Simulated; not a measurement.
# 1T-BiSBr monolayer in a perpendicular field, part 2 of 2

What dipole does a perpendicular field induce in the 1T-BiSBr monolayer, and does the gap follow? A positive field points along +c.

Plane-wave DFT, PBE-D3(BJ), built-in PAW (set soft_1); PAW set soft_1.

So far. Step 2 (Relaxation): The lattice constant a goes from 4.156 to 4.049 Å.

### Step 3. Single point, field 0

A sawtooth potential applies the field, turning back in the middle of the vacuum. With the dipole correction the typed value is the field outside the slab. The induced dipole is small, so the SCF threshold is tight.

The cell differs from the one that the last finished run ended in (c 36.800 → 21.387 Å).

input.yaml reads:

```yaml
crystal:
  lattice:
    - [4.048551268, 0.0, 0.0]
    - [-2.024275634, 3.5061482467, 0.0]
    - [0.0, 0.0, 21.3872286398]
  atoms:
    - { symbol: Br, position: [0.6666666667, 0.3333333333, 0.4208118851] }
    - { symbol: Bi, position: [0.0, 0.0, 0.5128545422] }
    - { symbol: S, position: [0.3333333333, 0.6666666667, 0.5791881149] }
kpoints:
  mp_grid: { grid: [12, 12, 1] }
  band_path:
    path: [[0, 0, 0], [0.5, 0, 0], [0.33333333, 0.33333333, 0], [0, 0, 0]]
    npoints: 16
hamiltonian:
  xc: pbe
  dispersion: d3bj
  pseudopotentials: { kind: paw, paw: { folder: soft_1 } }
scf:
  occupations: { method: fermi_dirac, width: 0.02585 }
  convergence: { dr2_threshold: 1.0e-10 }
efield:
  axis: 3
  dipole_correction: true
  ramp_position: 0.97
  ramp_width: 0.06
  amplitude: 0
output:
  dos: { projected: true, e_range: [-6, 5] }
  write_potential: true
  write_density: true
  volumetric_format: npy
  elf: true
```

On the command line:

```sh
dft run input.yaml --threads 2 --pin off --max-ram 3072MiB --backend cpu --events-out ev --progress --plain --runs-dir out
```

Numbers of over 12 decimals in the logs are rounded to 6 here.

The log of the run:

```text
[...]
Crystal: 3 atoms, lattice volume = 303.588 Å³
Basis set: ecut = 420 eV, 5951 PW (Γ)
Bands: 18, of which v1, the nominal top of the filled ones, is band 14 counted from 1 (13 counted from 0)
Symmetry: 6 space group operations
[...]
k-points: 19 of 144 (time reversal used)
[...]
SCF iter   1: F=—  HF=-16087.533652 eV  |F-HF|=—  |Δ(HF+E_count)|=         —  Δρ=1.95e-2  dr2=3.14e0  ethr=3.10e-3  p=0.000 e·Å  D=1.79e-8 V/Å  ΔV_dip=-0.00 eV  dr2_dipole=2.23e-2  V_vac-E_F(+/−)=5.50/5.50 eV  ⟨swp⟩=9.2  Hψ=2403  notcnv=0
efield: sawtooth ramp at fractional position 0.9700 (set: `efield.ramp_position`, or a place that a band, a saddle search or an elastic batch's reference lends), width 0.0600; the density the first Hamiltonian is built on has a dipole p = 0.000 e·Å; the dipole correction subtracts the counter field D = 1.79e-8 V/Å, which shifts the + side's vacuum level by -0.00 eV against the − side's; the planar-averaged density in the ramp window peaks in size at 1.2e-6 e/Å³
[...]
SCF iter   2: F=—  HF=-16086.966744 eV  |F-HF|=—  |Δ(HF+E_count)|=   5.67e-1  Δρ=1.07e-2  dr2=1.49e0  ethr=3.10e-3  p=-0.077 e·Å  D=-4.57e-2 V/Å  ΔV_dip=0.98 eV  dr2_dipole=2.50e-1  V_vac-E_F(+/−)=6.32/5.34 eV  ⟨swp⟩=3.1  Hψ=815  notcnv=0
[...]
SCF iter  12: F=-16086.784593 eV  HF=-16086.784593 eV  |F-HF|=1.64e-11  |Δ(HF+E_count)|=  3.27e-11  Δρ=3.80e-8  dr2=1.46e-11  ethr=1.00e-12  p=0.000 e·Å  D=1.82e-4 V/Å  ΔV_dip=-0.00 eV  dr2_dipole=2.04e-12  V_vac-E_F(+/−)=5.63/5.64 eV  ⟨swp⟩=4.1  Hψ=903  notcnv=0
SCF 1 converged in 12 iterations: F = -16086.784593 eV  dr2 = 1.46e-11
[...]
NSCF: frozen V_eff on 49 k-points
efield: sawtooth ramp at fractional position 0.9700 (kept from the solve that this one continues, or follows in the run), width 0.0600; the density the first Hamiltonian is built on has a dipole p = 0.000 e·Å; the dipole correction subtracts the counter field D = 1.82e-4 V/Å, which shifts the + side's vacuum level by -0.00 eV against the − side's; the planar-averaged density in the ramp window peaks in size at 1.1e-6 e/Å³
WARN: The output density's exchange-correlation potential varies sharply where the density is thin. Do not read a vacuum level from v_tot or v_xc, or from such a field of the output density. On a cell that repeats whose density bears no net charge and no dipole along the vacuum's axis use v_es (v_loc + v_h of the components); under efield.dipole_correction with no amplitude use v_es + v_field, which holds any externa [...]
SCF converged after 12 iterations
Free energy (F): -16086.784593 eV
[...]
Internal energy: -16086.784593 eV  (E = F + TS)
E sigma→0 (E₀):  -16086.784593 eV
Fermi energy:    -2.176872 eV
Dipole field:    D = 0.000183 V/Å  (p = 0.000307 e·Å, saw-weighted, corrected)
Work function:   Φ+ = 5.6340 eV   Φ− = 5.6380 eV
Levels:          The Fermi level and band energies are counted from a zero that moves with the ramp; work functions are not
[...]
--- Band table (eV; the first three rows and the last of 19) ---
  k-point 0: bands = [... 10 lower, -4.4407, -4.0299, -4.0299, -3.5215, -1.2806, 0.0368, 0.0368, 2.9043]
  k-point 1: bands = [... 10 lower, -4.5724, -4.2433, -4.0131, -3.3033, -1.0184, -0.0271, 0.1432, 3.0435]
  k-point 2: bands = [... 10 lower, -4.8560, -4.4140, -4.0226, -3.1549, -0.6844, 0.1696, 0.3991, 3.2589]
  k-point 18: bands = [... 10 lower, -6.2381, -4.5675, -4.3609, -3.4636, 0.5131, 0.8354, 1.3527, 4.8074]
```

Elapsed: 13 s, on 2 threads of Arm Neoverse V1, shared host; peak memory 0.5 GiB.

Reading the cycles: dr2 is the Hartree energy of the density residual (eV), the measure of convergence; HF is the Harris–Foulkes estimate of the energy, which meets the free energy F at convergence.

This step gave:

* dipole along the normal: 3.07e-4 e·Å
* gap along the path: 1.841 eV
* smallest direct gap along the path: 2.239 eV
* ionisation energy, upper face: 6.579 eV
* electron affinity, upper face: 4.738 eV
* gap, the smaller of path and mesh: 1.841 eV

Running mean over a fixed 2.5 Å (it still follows the layers) of the planar mean; the ramp of the sawtooth is left out. Electron's electrostatic potential energy less the Fermi level against z:

z (Å), electron's electrostatic potential energy less the Fermi level (eV) and a bar from the least value:
```
      3.0       5.64 ##############################
      3.5       5.64 ##############################
      4.0       5.64 ##############################
      4.5       5.64 ##############################
      5.0       5.64 ##############################
      5.5       5.63 ##############################
      6.0       5.62 ##############################
      6.5       5.54 ##############################
      7.0       5.17 #############################
      7.5       3.73 #########################
      8.0       1.53 ####################
      8.5      -0.16 ################
      9.0      -1.55 #############
      9.5      -3.75 #######
     10.0      -5.49 ###
     10.5      -5.92 ##
     11.0      -6.37 #
     11.5      -6.81 
     12.0      -5.29 ####
     12.5      -2.39 ###########
     13.0       0.22 #################
     13.5       2.42 ######################
     14.0       4.31 ###########################
     14.5       5.33 #############################
     15.0       5.57 ##############################
     15.5       5.62 ##############################
     16.0       5.63 ##############################
     16.5       5.63 ##############################
     17.0       5.63 ##############################
     17.5       5.63 ##############################
     18.0       5.63 ##############################
```

The density of states has structure finer than the step of the table below, so its rows give means over 0.25 eV, whole bins alone (the curve runs from -6 to 2.88 eV). Peaks (eV: height): -4.760: 6.39, -3.440: 5.99, -2.420: 8.03, -2.220: 13.7, -2.030: 11.9, -0.980: 13.3, 2.680: 9.18.

Table of density of states by energy, zero at the Fermi level of the run, which the smearing sets inside the gap; means over each step:

| energy (eV) | density of states (states/eV a cell) |
| --- | --- |
| -5.25 | 0 |
| -5.00 | 0.263 |
| -4.75 | 3.13 |
| -4.50 | 1.53 |
| -4.25 | 2.58 |
| -4.00 | 2.15 |
| -3.75 | 2.59 |
| -3.50 | 3.91 |
| -3.25 | 2.85 |
| -3.00 | 1.97 |
| -2.75 | 1.54 |
| -2.50 | 3.58 |
| -2.25 | 6.45 |
| -2.00 | 6.35 |
| -1.75 | 1.03 |
| -1.50 | 1.79 |
| -1.25 | 3.33 |
| -1.00 | 3.11 |
| -0.75 | 0 |
| -0.50 | 0 |
| -0.25 | 0 |
| 0.00 | 0 |
| 0.25 | 0 |
| 0.50 | 0 |
| 0.75 | 0 |
| 1.00 | 0.128 |
| 1.25 | 0.319 |
| 1.50 | 0.685 |
| 1.75 | 2.45 |
| 2.00 | 1.57 |
| 2.25 | 2.51 |
| 2.50 | 2.55 |
| 2.75 | 3.78 |

Projected DOS per atom over height of the atomic layer and energy from the Fermi level. Layers: Br Bi S from below.

Ten even steps from '0' (0.00 states/eV) to '9' (4.01 states/eV), each cell a mean:
```
052
031
031
010
000
000
000
000
000
002
213
101
907
402
201
422
211
211
121
000
000
000
```
Columns: height of the atomic layer (Å) from 9 to 12.4 (not evenly spaced); rows upwards: energy from the Fermi level (eV) from -5.96 to 2.86.

The electronic bands at the labelled points (eV, zero at the Fermi level of the run, which the smearing sets inside the gap):

```csv
point,band 11,band 12,band 13,band 14,band 15,band 16,band 17,band 18
Γ,-2.26,-1.85,-1.85,-1.34,0.90,2.21,2.21,5.08
halfway,-2.99,-2.22,-1.90,-1.14,1.62,2.85,2.87,5.56
M,-3.48,-2.26,-2.03,-1.71,1.72,3.17,3.34,5.18
halfway,-3.53,-2.35,-2.19,-1.38,2.38,2.90,3.42,5.79
K,-4.06,-2.39,-2.18,-1.29,2.69,3.01,3.53,6.98
halfway,-2.79,-2.38,-2.05,-1.03,2.15,2.48,3.06,5.81
Γ,-2.26,-1.85,-1.85,-1.34,0.90,2.21,2.21,5.08
```

The electronic bands as a text plot (rows in eV, shown from -4.9 to 5.1 only):

```
    4.9 |+                                                      +
    4.5 |
    4.0 |
    3.6 |                          ++++++++++
    3.2 |           +++++++++++++++     ++   +++++++++
    2.8 |       +++++             ++++++++++++++++++  ++++
    2.4 |++++++++                 +++           +++++++++++++++++
    2.0 |   +                  +++                  +++++ +++++
    1.5 |    ++++++++++++++++++                          +++
    1.1 | +++                                               ++++
    0.7 |+                                                      +
    0.3 |
   -0.1 |
   -0.5 |
   -1.0 |   ********                            ***************
   -1.4 |***        *****       ****************               **
   -1.8 |***********************                         ********
   -2.2 |********************************************************
   -2.6 |** *****                           *****************  **
   -3.0 |  ****  *****                          ****     ******
   -3.5 |      *     ****************        ***      ******
   -3.9 |       ***            ****  ********      ******
   -4.3 |          ***             ****** **********
   -4.7 |             **************************
         Γ                   M           K                      Γ
```

Electrostatic potential energy in the ca plane at fractional y = 0.000, with atoms of Bi within 0.2 Å of it. With pseudopotentials it is smooth inside the atoms' cores, unlike the true potential.

Ten even steps from '0' (-40 eV) to '9' (3 eV), each cell a mean:
```
99999999999999999999986000005899999999999999
99999999999999999999987300037899999999999999
99999999999999999999998754578999999999999999
99999999999999999999999888888999999999999999
99999999999999999998899999998899999999999999
99999999999999999998899999998899999999999999
99999999999999999999999988888999999999999999
99999999999999999999998876788999999999999999
99999999999999999999998521258899999999999999
99999999999999999999986100016899999999999999
99999999999999999999985000005899999999999999
```
Columns run along c (16.0 Å, from fractional 0.09 to 0.84 of the cell; values clipped at the 3rd and 97th percentile), rows up along a (4.0 Å). Atoms in or near the plane, at fractional coordinates: Bi at (0.51, 0.00).

Valence density in the ca plane at fractional y = 0.000, with atoms of Bi within 0.2 Å of it. It is the smooth field of the valence electrons, not physical close to the nuclei.

Values in e/Å³, 6 rows by 16 columns, each cell a mean:
```
0.0 0.0 0.0 0.0 0.0 0.0 0.0 0.1 1.6 4.1 0.3 0.0 0.0 0.0 0.0 0.0
0.0 0.0 0.0 0.0 0.0 0.0 0.1 0.1 0.3 0.5 0.2 0.1 0.0 0.0 0.0 0.0
0.0 0.0 0.0 0.0 0.0 0.0 0.1 0.3 0.1 0.1 0.2 0.1 0.0 0.0 0.0 0.0
0.0 0.0 0.0 0.0 0.0 0.0 0.1 0.2 0.1 0.1 0.2 0.1 0.0 0.0 0.0 0.0
0.0 0.0 0.0 0.0 0.0 0.0 0.0 0.1 0.5 1.1 0.2 0.0 0.0 0.0 0.0 0.0
0.0 0.0 0.0 0.0 0.0 0.0 0.0 0.1 2.1 5.4 0.4 0.0 0.0 0.0 0.0 0.0
```
Columns run along c (16.0 Å, from fractional 0.09 to 0.84 of the cell), rows up along a (4.0 Å). Atoms in or near the plane, at fractional coordinates: Bi at (0.51, 0.00).

ELF in the ca plane at fractional y = 0.000, with atoms of Bi within 0.2 Å of it. It is the smooth field of the valence electrons, not physical close to the nuclei.

Ten even steps from '0' (0.00) to '9' (0.80), each cell a mean:
```
00000000000000002552124420000000000000000000
00000000000001111355444321000000000000000000
00000000000124442235543333310000000000000000
00000000001357886322234677642100000000000000
00000000002479998521136888863100000000000000
00000000002579998520136899864100000000000000
00000000001468997411235788753100000000000000
00000000000246664223433455431000000000000000
00000000000012221355544322100000000000000000
00000000000000002453235320000000000000000000
00000000000000002552324420000000000000000000
```
Columns run along c (16.0 Å, from fractional 0.17 to 0.92 of the cell), rows up along a (4.0 Å). Atoms in or near the plane, at fractional coordinates: Bi at (0.51, 0.00).

The gap is 1.84 eV, with the valence edge 6.58 eV and the conduction edge 4.74 eV under the upper vacuum level. Spin-orbit coupling, left out in this run, matters for the bands of elements this heavy.

### Step 4. Atoms held, field 0.1 V/Å

input.yaml, as its differences from that of step 3:

```diff
@@ -24,7 +24,6 @@
   dipole_correction: true
-  ramp_position: 0.97
-  ramp_width: 0.06
-  amplitude: 0
+  ramp_position: 0.9299
+  ramp_width: 0.1403
+  amplitude: 0.1
 output:
-  dos: { projected: true, e_range: [-6, 5] }
   write_potential: true
@@ -32,2 +31 @@
   volumetric_format: npy
-  elf: true
```

The log of the run:

```text
[...]
Crystal: 3 atoms, lattice volume = 303.588 Å³
Basis set: ecut = 420 eV, 5951 PW (Γ)
Bands: 18, of which v1, the nominal top of the filled ones, is band 14 counted from 1 (13 counted from 0)
Symmetry: 6 space group operations
[...]
k-points: 19 of 144 (time reversal used)
[...]
--- Band table (eV; the first three rows and the last of 19) ---
  k-point 0: bands = [... 10 lower, -4.4408, -4.0324, -4.0324, -3.5038, -1.2821, 0.0411, 0.0411, 2.7229]
  k-point 1: bands = [... 10 lower, -4.5720, -4.2455, -4.0162, -3.2908, -1.0183, -0.0235, 0.1475, 2.8313]
  k-point 2: bands = [... 10 lower, -4.8549, -4.4114, -4.0265, -3.1471, -0.6818, 0.1723, 0.4034, 3.0734]
  k-point 18: bands = [... 10 lower, -6.2404, -4.5761, -4.3568, -3.4637, 0.5173, 0.8398, 1.3559, 4.8429]
[key lines of the parts left out:]
SCF converged after 12 iterations
Free energy (F): -16086.786607 eV
Fermi energy:    -2.173969 eV
Dipole field:    D = 0.023819 V/Å  (p = 0.039963 e·Å, saw-weighted, corrected)
```

Elapsed: 12 s, on 2 threads; peak memory 0.47 GiB; 23 s of CPU time.

The dipole is 0.0400 e·Å, and the gap 1.832 eV.

### Step 5. Atoms held, field -0.1 V/Å

input.yaml, as its differences from that of step 4:

```diff
@@ -26,3 +26,3 @@
   ramp_width: 0.1403
-  amplitude: 0.1
+  amplitude: -0.1
 output:
```

The log of the run:

```text
[...]
Crystal: 3 atoms, lattice volume = 303.588 Å³
Basis set: ecut = 420 eV, 5951 PW (Γ)
Bands: 18, of which v1, the nominal top of the filled ones, is band 14 counted from 1 (13 counted from 0)
Symmetry: 6 space group operations
[...]
k-points: 19 of 144 (time reversal used)
[...]
--- Band table (eV; the first three rows and the last of 19) ---
  k-point 0: bands = [... 10 lower, -4.4419, -4.0277, -4.0277, -3.5399, -1.2800, 0.0317, 0.0317, 2.7305]
  k-point 1: bands = [... 10 lower, -4.5740, -4.2414, -4.0105, -3.3164, -1.0192, -0.0315, 0.1381, 2.8303]
  k-point 2: bands = [... 10 lower, -4.8582, -4.4173, -4.0192, -3.1634, -0.6880, 0.1659, 0.3941, 3.0542]
  k-point 18: bands = [... 10 lower, -6.2367, -4.5598, -4.3657, -3.4642, 0.5081, 0.8301, 1.3486, 4.7648]
[key lines of the parts left out:]
SCF converged after 12 iterations
Free energy (F): -16086.786546 eV
Fermi energy:    -2.180488 eV
Dipole field:    D = -0.023465 V/Å  (p = -0.039369 e·Å, saw-weighted, corrected)
```

The job ended after 12 s (2 threads; peak memory 0.48 GiB).

The dipole is -0.0394 e·Å, and the gap 1.850 eV.

### Step 6. Response, atoms held

This step: plane-wave DFT, PBE-D3(BJ), built-in PAW (set soft_1); response to a field along the normal, atoms held; PAW set soft_1.

The dipoles give the slope, and the difference of two potentials shows where the field is screened.

Numbers from this step:

```
equivalent conductor thickness p/(ε₀AE) : 5.056 Å
distance between the outer atoms        : 3.387 Å
```

The dipole of the cell by applied field:

```
applied field (V/Å)  dipole of the cell (e·Å)
            -0.1000                   -0.0394
             0.0000                    3.1e-4
             0.1000                    0.0400
```

Local field over the applied field, running mean. From the potentials at -0.1 and 0.1 V/Å; running mean over 2.5 Å. The local field over applied field by z:

```csv
z (Å),local field over applied field
4.01,1.000
4.31,1.000
4.75,0.999
5.05,0.998
5.50,0.993
5.79,0.987
6.24,0.965
6.53,0.935
6.83,0.886
7.28,0.773
7.57,0.679
8.02,0.527
8.32,0.424
8.76,0.283
9.06,0.207
9.36,0.151
9.80,0.104
10.10,0.0855
10.55,0.0660
10.84,0.0612
11.29,0.0677
11.58,0.0808
12.03,0.129
12.33,0.189
12.62,0.273
13.07,0.426
13.37,0.532
13.81,0.685
14.11,0.777
14.56,0.886
14.85,0.933
15.15,0.963
15.59,0.985
15.89,0.992
16.34,0.997
16.63,0.999
17.08,1.000
17.38,1.000
```

Electrons, planar mean, per unit field. The induced electron density by z:

```csv
z (Å),induced electron density (e/Å³ per V/Å)
4.5,2.0e-6
5.0,7.3e-6
5.5,2.6e-5
6.0,9.0e-5
6.5,2.9e-4
7.0,8.3e-4
7.5,0.00207
8.0,0.00352
8.5,0.00238
9.0,8.1e-4
9.5,3.2e-4
10.0,-4.0e-4
10.5,6.1e-5
11.0,8.1e-4
11.5,2.1e-4
12.0,-0.00100
12.5,-0.00135
13.0,-0.00286
13.5,-0.00310
14.0,-0.00166
14.5,-6.7e-4
15.0,-2.4e-4
15.5,-7.9e-5
16.0,-2.4e-5
16.5,-7.2e-6
17.0,-2.1e-6
```

The smaller of the gaps on the path and on the k-mesh, counted as 0 under 0.03 eV. The gap by applied field:

```
applied field (V/Å)  gap (eV)
            -0.1000      1.85
             0.0000      1.84
             0.1000      1.83
```

By hand: between -0.1 and 0.1 V/Å the dipole changes by 0.07933 e·Å, a slope of 0.3967 e·Å²/V. A perfect conductor of thickness t has p = ε₀AEt, so t = 180.95 × 0.3967 / 14.195 = 5.06 Å (e/ε₀ = 180.95 V·Å, A in Å²).

The induced dipole is that of a conductor 5.06 Å thick.

### Step 7. What came out

```json
{
  "gap without field": "1.84 eV",
  "ionisation energy, upper face": "6.58 eV",
  "electron affinity, upper face": "4.74 eV",
  "equivalent conductor thickness, atoms held": "5.06 Å"
}
```

**Reading.** The induced dipole equals that of a perfect conductor 5.06 Å thick, while the outer atoms lie 3.39 Å apart; an out-of-plane ε follows only once a thickness t is chosen, by 1 − 1/ε = 5.06 Å / t. The gap stays within 0.01 eV of 1.84 eV over the fields run, up to 0.1 V/Å in size. Semilocal functionals give gaps that are too small, and excitons are not included. Spin-orbit coupling is left out, which matters for the bands of elements this heavy.

[Logs are printed without paths, hosts, clocks, repeated set-up lines and the standing remarks that a program may print on its own settings, such as how far it seeks lower states.]

[Hosts, paths, dates, database ids (printed as entryN), source tags and the programs' standing remarks are cut or masked in the printed files.]

[Maps of the electrostatic potential energy from the program leave out the sawtooth potential of an applied field or a dipole correction, so their vacuum need not be flat; planar profiles and work functions include it.]

[The density of states shown here was stored with 400 of the rows of the run's finer table, so its peaks can read low, often by over a quarter, or be missed, and its means over a window can be off by a tenth or more.]
